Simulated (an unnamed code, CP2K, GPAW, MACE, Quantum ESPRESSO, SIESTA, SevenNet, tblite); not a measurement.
# SIESTA on coherent Mg-rich inclusion in Li2O (96 atoms): settings against a plane-wave reference

How do the settings of SIESTA change the result for coherent Mg-rich inclusion in Li2O (96 atoms)? A plane-wave run serves as the yardstick.

Method: the method is named at each step, in SIESTA 5.4.2.

## Step 1: Set-up

The cell holds 96 atoms: 32 O, 56 Li and 8 Mg. Cell: a = 9.220 Å, b = 9.220 Å, c = 9.220 Å, α = 90.0°, β = 90.0°, γ = 90.0°. It derives from Li2O (fluorite-type), repeated 2×2×2. Antifluorite-type Li2O (a = 4.61 Å), 2 x 2 x 2 conventional cells, Li replaced by Mg within 3.22 Å of the centre; not relaxed, displaced by a Gaussian of 0.02 Å. Then every atom was moved at random, 0.03 Å r.m.s. a Cartesian component. Nearest the centre at fractional (0.515, 0.517, 0.522): O85 at 0.33 Å, Mg86 at 1.65 Å, Mg42 at 1.87 Å, Mg69 at 1.88 Å, Mg84 at 1.97 Å, Mg23 at 2.08 Å, Mg53 at 2.15 Å, Mg32 at 2.16 Å.

The yardstick, on the same geometry:

```
method                                           : Kohn-Sham DFT, PBE, PAW, plane waves (unnamed code); cutoff 420 eV, Γ point, fermi-dirac smearing of 0.05 eV; PAW set soft_2
r.m.s. force component                           : 0.7373 eV/Å
longest force                                    : 3.914 eV/Å
pressure                                         : 12.73 GPa
gap (highest filled to lowest empty level) : 0.3229 eV
SCF cycles                                       : 9
time                                             : 11 s on 4 threads of Arm Neoverse V1, shared host
CPU time                                         : 40 s
```

## Step 2: PBE, DZP, shift 0.01 Ry, mesh 500 Ry

Method: Kohn-Sham DFT, PBE, PseudoDojo 0.4.1 norm-conserving pseudopotentials (converted to PSML), numerical atomic orbitals (DZP), diagonalisation.

The .psml files are PseudoDojo norm-conserving potentials that we converted to this format, checked against plane waves on the same files for H, C, O, Si, Ge and Ca alone.

Contents of input.fdf:

```
SystemLabel cell
NumberOfAtoms 96
NumberOfSpecies 3
%block ChemicalSpeciesLabel
  1 8 O
  2 3 Li
  3 12 Mg
%endblock ChemicalSpeciesLabel
LatticeConstant 1.0 Ang
%block LatticeVectors
  9.22000 0.00000 0.00000
  0.00000 9.22000 0.00000
  0.00000 0.00000 9.22000
%endblock LatticeVectors
PAO.BasisSize DZP
PAO.EnergyShift 0.01 Ry
PAO.Polarization.NonPerturbative T
XC.Functional GGA
XC.Authors PBE
MeshCutoff 500 Ry
%block kgrid_Monkhorst_Pack
  1 0 0 0.0
  0 1 0 0.0
  0 0 1 0.0
%endblock kgrid_Monkhorst_Pack
SolutionMethod diagon
OccupationFunction FD
ElectronicTemperature 580 K
SCF.Mixer.Method Pulay
SCF.Mixer.Weight 0.05
SCF.Mixer.History 8
SCF.Mix Hamiltonian
MaxSCFIterations 300
SCF.DM.Tolerance 1e-04
SCF.H.Tolerance 1.0e-3 eV
WriteForces T
Write.HirshfeldPop T
Write.VoronoiPop T
Write.DM F
Write.H F
XML.Write F
AtomicCoordinatesFormat Fractional
%block AtomicCoordinatesAndAtomicSpecies
  0.99982 0.00455 0.00121 1
  0.11906 0.12840 0.12336 2
  0.38053 0.37248 0.37750 3
  0.00307 0.24950 0.25231 1
  0.12459 0.38744 0.37819 2
  0.37042 0.12392 0.12271 2
  0.24622 0.00164 0.24848 1
  0.37921 0.12841 0.37374 2
  0.12915 0.38001 0.12714 2
  0.24639 0.24949 0.00594 1
  0.37278 0.37658 0.11651 2
  0.13287 0.12764 0.37055 2
  0.00003 0.98945 0.50722 1
  0.12654 0.12511 0.62652 2
  0.37234 0.37731 0.86561 2
  0.99936 0.24511 0.75312 1
  0.12524 0.36899 0.87634 2
  0.37227 0.12326 0.62290 2
  0.24846 0.99542 0.75233 1
  0.37825 0.11928 0.87214 2
  0.12749 0.38202 0.62478 2
  0.25888 0.24786 0.49369 1
  0.37126 0.37915 0.62919 3
  0.12653 0.13390 0.87663 2
  0.00014 0.49620 0.00270 1
  0.11794 0.62993 0.12791 2
  0.37111 0.87947 0.37997 2
  0.99419 0.74930 0.24528 1
  0.12016 0.88113 0.37417 2
  0.36678 0.62286 0.12230 2
  0.25449 0.49145 0.25508 1
  0.37625 0.63068 0.37121 3
  0.12570 0.87235 0.11745 2
  0.25443 0.75085 0.99985 1
  0.37326 0.87288 0.13369 2
  0.12642 0.62174 0.37274 2
  0.99643 0.50659 0.50099 1
  0.12425 0.62600 0.62447 2
  0.37423 0.87571 0.87110 2
  0.00620 0.74558 0.75090 1
  0.12317 0.87102 0.87461 2
  0.37384 0.62250 0.62336 3
  0.24586 0.49749 0.75129 1
  0.37061 0.62456 0.87754 2
  0.12514 0.87020 0.62514 2
  0.24928 0.75649 0.49817 1
  0.38307 0.87594 0.62064 2
  0.12151 0.63023 0.87713 2
  0.49285 0.00008 0.99402 1
  0.62697 0.11893 0.12775 2
  0.87118 0.37993 0.37372 2
  0.50799 0.24758 0.24732 1
  0.62283 0.37328 0.37288 3
  0.87133 0.12314 0.12178 2
  0.74779 0.00194 0.24740 1
  0.87797 0.12528 0.37123 2
[... 36 atom lines left out ...]
  0.62107 0.86399 0.62827 2
  0.75593 0.75167 0.50479 1
  0.87323 0.87955 0.62011 2
  0.62118 0.62680 0.87906 2
%endblock AtomicCoordinatesAndAtomicSpecies
```

Launch:

```
> OMP_NUM_THREADS=1 mpirun -np 4 siesta < input.fdf > output.txt
```

The log of the run:

```text
Version         : 5.4.2
reinit: System Name:
reinit: System Label: cell
initatom: Reading input for the pseudopotentials and atomic orbitals ----------
Species number:   1 Atomic number:    8 Label: O
Species number:   2 Atomic number:    3 Label: Li
Species number:   3 Atomic number:   12 Label: Mg
Ground state valence configuration (from tables):   2s02  2p04  3d00  4f00
Ground state valence configuration (from tables):   2s01  2p00  3d00  4f00
Ground state valence configuration (from tables):   3s02  3p00  3d00  4f00
---- Processing specs for species: O
GGA--PBE XC_GGA_X_PBE--XC_GGA_C_PBE pb
---- Processing specs for species: Li
GGA--PBE XC_GGA_X_PBE--XC_GGA_C_PBE pb
Semicore shell(s) with  2 electrons included in the valence for Li
---- Processing specs for species: Mg
GGA--PBE XC_GGA_X_PBE--XC_GGA_C_PBE pb
Semicore shell(s) with  8 electrons included in the valence for Mg
Semicore shell(s): 1s
Semicore shell(s): 2s 2p
Fallback to non-perturbative polarization scheme for Mg
Please see the manual if this is not desired in principle
O pseudopotential only contains V_ls up to l=2 -- lmxkb reset.
Li pseudopotential only contains V_ls up to l=1 -- lmxkb reset.
Mg pseudopotential only contains V_ls up to l=1 -- lmxkb reset.
Using PAO.SplitTailNorm
%block ChemicalSpeciesLabel
    1    8 O                       # Species index, atomic number, species label
    2    3 Li                      # Species index, atomic number, species label
    3   12 Mg                      # Species index, atomic number, species label
%endblock ChemicalSpeciesLabel
%block PAO.Basis                 # Define Basis set
O                     3                    # Species label, number of l-shells
 n=2   0   2                         # n, l, Nzeta
   3.532      2.299
   1.000      1.000
 n=2   1   2                         # n, l, Nzeta
   4.300      2.782
[...]
n=3   2   1                         # n, l, Nzeta
   4.300
   1.000
Li                    3                    # Species label, number of l-shells
[...]
2.447
[...]
Mg                    4                    # Species label, number of l-shells
[...]
7.124      5.248
   1.000      1.000
 n=2   1   1                         # n, l, Nzeta
[...]
n=3   1   1                         # n, l, Nzeta
   7.124
   1.000
%endblock PAO.Basis
coor:   Atomic-coordinates input format  =     Fractional
siesta: System type = bulk
initatomlists: Number of atoms, orbitals, and projectors:     96   824   928
siesta: ******************** Simulation parameters ****************************
Total number of electrons:   440.000000
Total ionic charge:   440.000000
 Kpoints in:            1 . Kpoints trimmed:            1
siesta: k-grid: Number of k-points = 1
siesta: k-points from Monkhorst-Pack grid
siesta: k-cutoff (effective) =     4.610 Ang
siesta: k-point supercell and displacements
siesta: k-grid:     1     0     0      0.000
siesta: k-grid:     0     1     0      0.000
siesta: k-grid:     0     0     1      0.000
                     ====================================
                        Single-point calculation
                     ====================================
outcell: Unit cell vectors (Ang):
        9.220000    0.000000    0.000000
        0.000000    9.220000    0.000000
        0.000000    0.000000    9.220000
outcell: Cell vector modules (Ang)   :    9.220000    9.220000    9.220000
outcell: Cell angles (23,13,12) (deg):     90.0000     90.0000     90.0000
outcell: Cell volume (Ang**3)        :    783.7774
Gamma-point calculation with interaction between periodic images
Gamma-point calculation with interaction between periodic images
Some features might not work optimally:
Some features might not work optimally:
e.g. DM initialization from atomic data
e.g. DM initialization from atomic data
new_DM -- step:     1
Initializing Density Matrix...
Attempting to read DM from file... Failed...
DM filled with atomic data:
InitMesh: MESH = 128 x 128 x 128 = 2097152
InitMesh: Mesh cutoff (required, used) =   500.000   532.672 Ry
stepf: Fermi-Dirac step function
        iscf     Eharris(eV)        E_KS(eV)     FreeEng(eV)     dDmax    Ef(eV) dHmax(eV)
   scf:    1   -37683.293583   -38270.858843   -38270.863351  1.619365 -7.044222 24.226087
   scf:    2   -38336.309421   -38305.766278   -38305.772972  0.618593 -7.005541 17.999474
   scf:    3   -38375.761423   -38350.864698   -38350.944092  1.283566 -7.197191  7.628293
[...]
scf:   23   -38359.713658   -38359.713650   -38359.771158  0.000107 -7.147365  0.000316
   scf:   24   -38359.713650   -38359.713650   -38359.771158  0.000011 -7.147359  0.000274
SCF Convergence by DM+H criterion
max |DM_out - DM_in|         :     0.0000112061
max |H_out - H_in|      (eV) :     0.0002740913
SCF cycle converged after 24 iterations
Using DM_out to compute the final energy and forces
siesta: E_KS(eV) =           -38359.7137
siesta: E_KS - E_eggbox =    -38359.7137
siesta: Atomic forces (eV/Ang):
     1   -0.195957   -0.367346   -0.202058
     2    0.150147   -0.101557    0.128933
     3   -2.761180   -1.700679   -2.620274
[...]
95    0.167722   -0.192856    0.434779
    96    0.045587   -0.124984    0.552036
----------------------------------------
   Tot    0.064159    0.054572    0.017390
----------------------------------------
   Max    3.055917
   Res    0.799763    sqrt( Sum f_i^2 / 3N )
----------------------------------------
   Max    3.055917    constrained
Stress tensor Voigt[x,y,z,yz,xz,xy] (kbar):     -127.22     -122.44     -121.31       -0.35        0.82        0.15
(Free)E + p*V (eV/cell)   -38299.2778
Target enthalpy (eV/cell)   -38359.7712
siesta: Program's energy decomposition (eV):
siesta: Ebs     =    -14467.941070
siesta: Eions   =     46831.908755
siesta: Ena     =      4401.092979
siesta: Ekin    =     25268.403466
siesta: Enl     =    -13251.141909
siesta: DEna    =        93.141133
siesta: DUscf   =        22.684871
siesta: Ex      =     -7597.396209
siesta: Ec      =      -464.589227
siesta: Exc     =     -8061.985436
siesta: Eharris =    -38359.713650
siesta: Etot    =    -38359.713650
siesta: FreeEng =    -38359.771158
siesta: Final energy (eV):
siesta:  Band Struct. =  -14467.941070
siesta:       Kinetic =   25268.403466
siesta:       Hartree =   13148.155169
siesta:         Exch. =   -7597.396209
siesta:         Corr. =    -464.589227
siesta:   Exch.-corr. =   -8061.985436
siesta:  Ion-electron =  -56251.638511
siesta:       Ion-ion =  -12462.648339
siesta:         Total =  -38359.713650
siesta:         Fermi =      -7.147359
siesta: Stress tensor (static) (eV/Ang**3):
siesta:    -0.079405    0.000093    0.000510
siesta:     0.000093   -0.076422   -0.000220
siesta:     0.000510   -0.000221   -0.075718
siesta: Cell volume =        783.777448 Ang**3
siesta: Pressure (static):
siesta:                Solid            Molecule  Units
siesta:           0.00084062         -0.00004467  Ry/Bohr**3
siesta:           0.07718186         -0.00410169  eV/Ang**3
siesta:         123.65897959         -6.57163071  kBar
    Orbital volume contribution        =          88.587468 eV
    (Free)E + p_basis*V_orbitals       =      -38271.183690 eV
    (Free)Eharris+ p_basis*V_orbitals  =      -38271.183690 eV
Hirshfeld Atomic Populations:
Atom #   charge [q] valence [e]  Species
     1    -0.287797    6.287797  O
     2     0.121262    2.878738  Li
     3     0.342619    9.657381  Mg
     4    -0.290847    6.290847  O
     5     0.093204    2.906796  Li
     6     0.124683    2.875317  Li
     7    -0.296730    6.296730  O
[...]
23     0.326072    9.673928  Mg
[...]
32     0.335660    9.664340  Mg
[...]
--------------------
 Total    -0.000046
Voronoi Atomic Populations:
Atom #   charge [q] valence [e]  Species
[...]
84     0.422875    9.577125  Mg
[...]
86     0.419218    9.580782  Mg
[...]
91    -0.324380    6.324380  O
[...]
94    -0.331045    6.331045  O
    95     0.140754    2.859246  Li
    96     0.125307    2.874693  Li
--------------------
 Total    -0.000047
```

Banners, paths, timers and routine set-up lines are dropped from the logs unmarked, and long logs keep their key lines alone; longer cuts are marked.

Compared with the plane-wave run:

```
r.m.s. force component                  : 0.7998 eV/Å
r.m.s. difference of force components   : 67.71 meV/Å
longest difference of force vectors     : 356.1 meV/Å
force difference over r.m.s. force      : 9.184 %
slope of forces against the reference's : 1.084
correlation of force components         : 0.9994
pressure                                : 12.37 GPa
pressure difference                     : -0.3604 GPa
```

Length of the force difference by element (eV/Å):

| element | atoms | mean | most |
| --- | --- | --- | --- |
| Li | 56 | 0.053 | 0.12 |
| Mg | 8 | 0.33 | 0.36 |
| O | 32 | 0.069 | 0.22 |

Local excerpt of 11 atoms (numbers count through the whole input) about Mg3, one of the 8 Mg atoms; x, y, z are measured from there.

```
atom      x      y      z  distance (Å)  bonds  Hirshfeld charge (e)     Fx     Fy  Fz (eV/Å)
 Mg3   0.00   0.00   0.00          0.00      4                  0.34  -2.76  -1.70      -2.62
 O22  -1.12  -1.15   1.07          1.93      8                 -0.26  -1.10  -0.51       0.70
 O85   1.10   1.17   1.08          1.93      8                 -0.17   0.31  -0.33      -0.07
 O31  -1.16   1.10  -1.13          1.96      8                 -0.26  -0.60   0.81      -1.16
 O52   1.18  -1.15  -1.20          2.04      8                 -0.25  -0.76  -0.26      -0.24
Mg53   2.23   0.01  -0.04          2.23      4                  0.35   3.02  -2.02      -1.85
 Li8  -0.01  -2.25  -0.03          2.25      4                  0.10   0.08  -1.23      -0.03
Mg23  -0.09   0.06   2.32          2.32      4                  0.33  -1.57  -3.06       1.38
 Li5  -2.36   0.14   0.01          2.36      4                  0.09  -0.72  -0.56       0.17
Mg32  -0.04   2.38  -0.06          2.38      4                  0.34  -2.70   1.64      -1.51
Li11  -0.07   0.04  -2.41          2.41      4                  0.10   0.26  -0.10      -0.44
```

Forces lie 9.2 % from the reference's.

The difference per atom is largest on Mg (0.33 eV/Å on average, against 0.069 on O).

## Step 3: PBE, SZP, shift 0.01 Ry, mesh 500 Ry

Method: Kohn-Sham DFT, PBE, PseudoDojo 0.4.1 norm-conserving pseudopotentials (converted to PSML), numerical atomic orbitals (SZP), diagonalisation.

input.fdf: that of step 2 with these lines changed.

```diff
@@ -14,3 +14,3 @@
 %endblock LatticeVectors
-PAO.BasisSize DZP
+PAO.BasisSize SZP
 PAO.EnergyShift 0.01 Ry
```

Launch:

```
> OMP_NUM_THREADS=1 mpirun -np 2 siesta < input.fdf > output.txt
```

The log of the run:

```text
Version         : 5.4.2
reinit: System Name:
reinit: System Label: cell
initatom: Reading input for the pseudopotentials and atomic orbitals ----------
Species number:   1 Atomic number:    8 Label: O
Species number:   2 Atomic number:    3 Label: Li
Species number:   3 Atomic number:   12 Label: Mg
Ground state valence configuration (from tables):   2s02  2p04  3d00  4f00
[... lines left out ...]
SCF Convergence by DM+H criterion
[... lines left out ...]
SCF cycle converged after 21 iterations
[... lines left out ...]
   Max    3.234426
[... lines left out ...]
   Max    3.234426    constrained
Stress tensor Voigt[x,y,z,yz,xz,xy] (kbar):     -120.60     -116.05     -115.10       -0.21        1.30        0.85
[... lines left out ...]
siesta: FreeEng =    -38347.200328
[... lines left out ...]
siesta:         Fermi =      -6.656285
[... lines left out ...]
siesta:         117.24982471        -28.45472665  kBar
[... lines left out ...]
    (Free)Eharris+ p_basis*V_orbitals  =      -38273.883179 eV
Hirshfeld Atomic Populations:
Atom #   charge [q] valence [e]  Species
     1    -0.281477    6.281477  O
     2     0.118874    2.881126  Li
     3     0.364967    9.635033  Mg
     4    -0.288144    6.288144  O
     5     0.091332    2.908668  Li
     6     0.120641    2.879359  Li
     7    -0.293907    6.293907  O
[...]
23     0.346857    9.653143  Mg
[...]
32     0.357554    9.642446  Mg
[...]
--------------------
 Total    -0.000031
Voronoi Atomic Populations:
Atom #   charge [q] valence [e]  Species
[...]
84     0.437768    9.562232  Mg
[...]
86     0.435811    9.564189  Mg
[...]
91    -0.314471    6.314471  O
[...]
94    -0.325824    6.325824  O
    95     0.135420    2.864580  Li
    96     0.117345    2.882655  Li
--------------------
 Total    -0.000032
```

Hardware: 2 MPI ranks.

Against the reference:

- r.m.s. force component: 0.8643 eV/Å
- r.m.s. difference of force components: 140.2 meV/Å
- longest difference of force vectors: 750.8 meV/Å
- force difference over r.m.s. force: 19.02 %
- slope of forces against the reference's: 1.169
- correlation of force components: 0.9972
- pressure: 11.72 GPa
- pressure difference: -1.001 GPa

This is a coarse setting, run to see what it loses.

Against the first run (9.2 %), the force difference from the reference is 19 %, with 632 basis functions against 824: the smaller basis costs accuracy.

The difference per atom is largest on Mg (0.68 eV/Å on average, against 0.15 on O).

## Step 4: PBE, DZP, shift 0.01 Ry, mesh 700 Ry

Method: Kohn-Sham DFT, PBE, PseudoDojo 0.4.1 norm-conserving pseudopotentials (converted to PSML), numerical atomic orbitals (DZP), diagonalisation.

input.fdf: that of step 3 with these lines changed.

```diff
@@ -14,3 +14,3 @@
 %endblock LatticeVectors
-PAO.BasisSize SZP
+PAO.BasisSize DZP
 PAO.EnergyShift 0.01 Ry
@@ -19,3 +19,3 @@
 XC.Authors PBE
-MeshCutoff 500 Ry
+MeshCutoff 700 Ry
 %block kgrid_Monkhorst_Pack
```

Launch:

```
> OMP_NUM_THREADS=1 mpirun -np 4 siesta < input.fdf > output.txt
```

The log of the run:

```text
Version         : 5.4.2
reinit: System Name:
reinit: System Label: cell
initatom: Reading input for the pseudopotentials and atomic orbitals ----------
Species number:   1 Atomic number:    8 Label: O
Species number:   2 Atomic number:    3 Label: Li
Species number:   3 Atomic number:   12 Label: Mg
Ground state valence configuration (from tables):   2s02  2p04  3d00  4f00
[... lines left out ...]
SCF Convergence by DM+H criterion
[... lines left out ...]
SCF cycle converged after 24 iterations
[... lines left out ...]
   Max    3.051217
[... lines left out ...]
   Max    3.051217    constrained
Stress tensor Voigt[x,y,z,yz,xz,xy] (kbar):     -127.18     -122.36     -121.25       -0.34        0.83        0.16
[... lines left out ...]
siesta: FreeEng =    -38359.757761
[... lines left out ...]
siesta:         Fermi =      -7.147383
[... lines left out ...]
siesta:         123.59560998         -6.53443598  kBar
[... lines left out ...]
    (Free)Eharris+ p_basis*V_orbitals  =      -38271.170293 eV
Hirshfeld Atomic Populations:
Atom #   charge [q] valence [e]  Species
     1    -0.287797    6.287797  O
     2     0.121262    2.878738  Li
     3     0.342622    9.657378  Mg
     4    -0.290846    6.290846  O
     5     0.093204    2.906796  Li
     6     0.124682    2.875318  Li
     7    -0.296728    6.296728  O
[...]
23     0.326083    9.673917  Mg
[...]
32     0.335660    9.664340  Mg
[...]
--------------------
 Total    -0.000047
Voronoi Atomic Populations:
Atom #   charge [q] valence [e]  Species
[...]
84     0.424945    9.575055  Mg
[...]
86     0.418502    9.581498  Mg
[...]
91    -0.324442    6.324442  O
[...]
94    -0.331485    6.331485  O
    95     0.137337    2.862663  Li
    96     0.121612    2.878388  Li
--------------------
 Total    -0.000047
```

Compared with the plane-wave run:

```yaml
r_m_s_force_component: 0.7985 eV/Å
r_m_s_difference_of_force_components: 66.38 meV/Å
longest_difference_of_force_vectors: 350.3 meV/Å
force_difference_over_r_m_s_force: 9.003 %
slope_of_forces_against_the_reference_s: 1.082
correlation_of_force_components: 0.9994
pressure: 12.36 GPa
pressure_difference: -0.3667 GPa
energy_less_the_same_level_run_s: 0.1396 meV/atom
r_m_s_force_difference_from_the_same_level_run: 4.163 meV/Å
```

Against the first run (9.2 %), the force difference from the reference is 9.0 %: the change moves forces by 4.2 meV/Å r.m.s., so most of the difference comes from elsewhere.

The difference per atom is largest on Mg (0.32 eV/Å on average, against 0.069 on O).

[end of part 1 of 2]

[Also dropped from logs without a mark: logging warnings of Python, and SIESTA's first energy breakdown and zero terms.]

[Logs are printed without paths, hosts, clocks, repeated set-up lines and the standing remarks that a program may print on its own settings, such as how far it seeks lower states.]

[Hosts, paths, dates, database ids (printed as entryN), source tags and the programs' standing remarks are cut or masked in the printed files.]

[This study's Quantum ESPRESSO runs used version 7.5.]
